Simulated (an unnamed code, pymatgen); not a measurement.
# What cell gives these lines?

A single-phase powder gives the lines below with Co Kα (mean) X-rays, λ = 1.79026 Å. It contains Zn, Ti and Si. Its calculated density is 4.00 g/cm³.

Simulated with pymatgen: kinematic powder X-ray diffraction, neutral independent atoms without anomalous dispersion, Lorentz-polarisation factor of an unpolarised beam without monochromator; no thermal factor. Listed are lines of intensity 1 or more between 5° and 90°.

```csv
2θ (°),d (Å),I
19.853,5.1925,1.3
26.762,3.8679,6.1
35.365,2.9470,2.7
39.284,2.6629,34.9
40.336,2.5963,10.6
40.883,2.5630,100.0
50.878,2.0839,41.3
54.708,1.9481,7.2
57.570,1.8590,18.3
58.409,1.8346,1.8
66.110,1.6411,14.8
66.845,1.6251,8.9
73.706,1.4925,9.4
74.815,1.4735,12.7
79.650,1.3977,1.9
80.373,1.3872,14.1
87.189,1.2981,3.8
87.940,1.2893,3.5
88.614,1.2815,4.0
88.969,1.2774,20.6
```

Q: What are the crystal system, the lattice parameters and the possible space groups?

The lines index on tetragonal axes, where 1/d² = (h² + k²)/a² + l²/c². Least squares over the listed lines gives 1/a² = 0.057571 and 1/c² = 0.009272 Å⁻².

```
2θ (°)  1/d² obs  hkl  1/d² calc
19.853   0.03709  002    0.03709
26.762   0.06684  101    0.06684
35.365   0.11514  110    0.11514
39.284   0.14102  103    0.14102
40.336   0.14835  004    0.14835
40.883   0.15223  112    0.15223
50.878   0.23028  200    0.23028
54.708   0.26350  114    0.26350
57.570   0.28938  105    0.28938
58.409   0.29713  211    0.29713
66.110   0.37130  213    0.37130
66.845   0.37864  204    0.37864
73.706   0.44894  116    0.44894
74.815   0.46057  220    0.46057
79.650   0.51191  107    0.51191
80.373   0.51966  215    0.51966
87.189   0.59342  008    0.59342
87.940   0.60159  303    0.60159
88.614   0.60893  224    0.60892
88.969   0.61279  312    0.61280
```

Cell: a = 4.1677 Å, c = 10.3851 Å; volume 180.4 Å³.

All indices obey h+k+l=2n, so the lattice is body-centred (I). The space group sets no further condition on zones or rows. Absences alone leave I4, I-4, I4/m, I422, I4mm, I-4m2, I-42m and I4/mmm; intensities must choose among them.

The cell's mass is ρV/1.6605 = 435 u, which 2 × Ti2ZnSi2 (217.31 u each) matches.

The structure behind the pattern is Ti₂ZnSi₂ in I4/mmm (no. 139):

```
site  atom    x    y       z
  2b    Zn  1/2  1/2       0
  4d    Ti  1/2    0     1/4
  4e    Si    0    0  0.1098
```

The structure is made up (other elements in a known structure type) and was relaxed with DFT (PBE) in that symmetry; it need not be stable.

Measured cost of the runs behind these results (Ti2ZnSi2), all on 4 threads of Arm Neoverse V1, shared host:

| program | run | level | atoms | k-mesh | cutoff | wall time |
| --- | --- | --- | --- | --- | --- | --- |
| pymatgen | X-ray powder pattern | – | – | – | – | 1.4 s |
| unnamed code | cell relaxation | PBE | 5 | 10×10×10 | 420 eV | 35 s |

[Logs are printed without paths, hosts, clocks, repeated set-up lines and the standing remarks that a program may print on its own settings, such as how far it seeks lower states.]

[A formula made up here can match a known compound.]
